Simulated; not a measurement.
```
! title: 2H-NbSSe monolayer in a perpendicular field
! method: plane-wave DFT, PBE-D3(BJ), built-in PAW (set soft_1); PAW set soft_1 (and 1 further level or step)
! program: unnamed code
! settings of one run: cutoff 420 eV, 18×18×1 k-mesh, smearing width 0.02585 eV, 1 layers, stack 2H-NbSSe monolayer, PAW set soft 1
! cost: 4 runs, 3.1 min in all on 2 threads of Arm Neoverse V1, shared host (the runs of this entry)
! notes: The program’s warnings: xc potential rough in thin density. There is no gap over 0.03 eV, with or without the field. The first relaxation ran with spin and lost its moment, and the later runs have none; other magnetic states were not tried. Spin-orbit coupling is left out.
! gap without field: none
! work function, upper face: 5.84 eV
! step between the vacuum levels: 0.245 eV
! equivalent conductor thickness, atoms held: 5.35 Å
CELL_PARAMETERS angstrom
3.37686 0.00000 0.00000
-1.68843 2.92445 0.00000
0.00000 0.00000 21.24363
ATOMIC_POSITIONS crystal
Se 0.33333 0.66667 0.42366
Nb 0.00000 0.00000 0.50534
S 0.33333 0.66667 0.57634
```

[Logs are printed without paths, hosts, clocks, repeated set-up lines and the standing remarks that a program may print on its own settings, such as how far it seeks lower states.]

[Hosts, paths, dates, database ids (printed as entryN), source tags and the programs' standing remarks are cut or masked in the printed files.]

[Maps of the electrostatic potential energy from the program leave out the sawtooth potential of an applied field or a dipole correction, so their vacuum need not be flat; planar profiles and work functions include it.]
